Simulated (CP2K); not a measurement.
The O K edge of tert-butanol was computed by TDDFT (CP2K XAS_TDP, aug-cc-pVDZ, TDA) at these levels: BHandHLYP, PBEh(45%) and PBEh(45%) + GW2X. The first three lines of O5 (bonded to C and H) with a strength over 0.0015, energy in eV and strength:

| run | first | second | third |
| --- | --- | --- | --- |
| 1 | 530.07 (0.018) | 531.75 (0.026) | 531.83 (0.004) |
| 2 | 535.27 (0.018) | 536.96 (0.026) | 537.03 (0.004) |
| 3 | 532.79 (0.019) | 534.42 (0.029) | 534.55 (0.004) |

**Question.** Which run is which?

Run 1: PBEh(45%) (45 % exact exchange). Run 2: PBEh(45%) + GW2X (45 % exact exchange). Run 3: BHandHLYP (50 % exact exchange). Self-interaction lifts the core level, so the uncorrected lines rise with the share of exact exchange. The GW2X run keeps the spacings of its parent: 1.69 eV between the first two lines in run 2, 1.68 eV in run 1. Its shift is +5.20 eV, since the Kohn–Sham level at this share of exchange lies that far above the quasiparticle level.

What the underlying runs cost (CP2K, core-level spectrum, C4H10O, 15 atoms, basis aug-cc-pVDZ), all on 2 threads of Intel Xeon Platinum 8488C (Sapphire Rapids), shared host:

| level | runs | wall time |
| --- | --- | --- |
| PBEh(45%), all-electron | 2 | 35 to 95 s each |
| BHandHLYP, all-electron | 1 | 1.8 min |

[Hosts, paths, dates, database ids (printed as entryN), source tags and the programs' standing remarks are cut or masked in the printed files.]
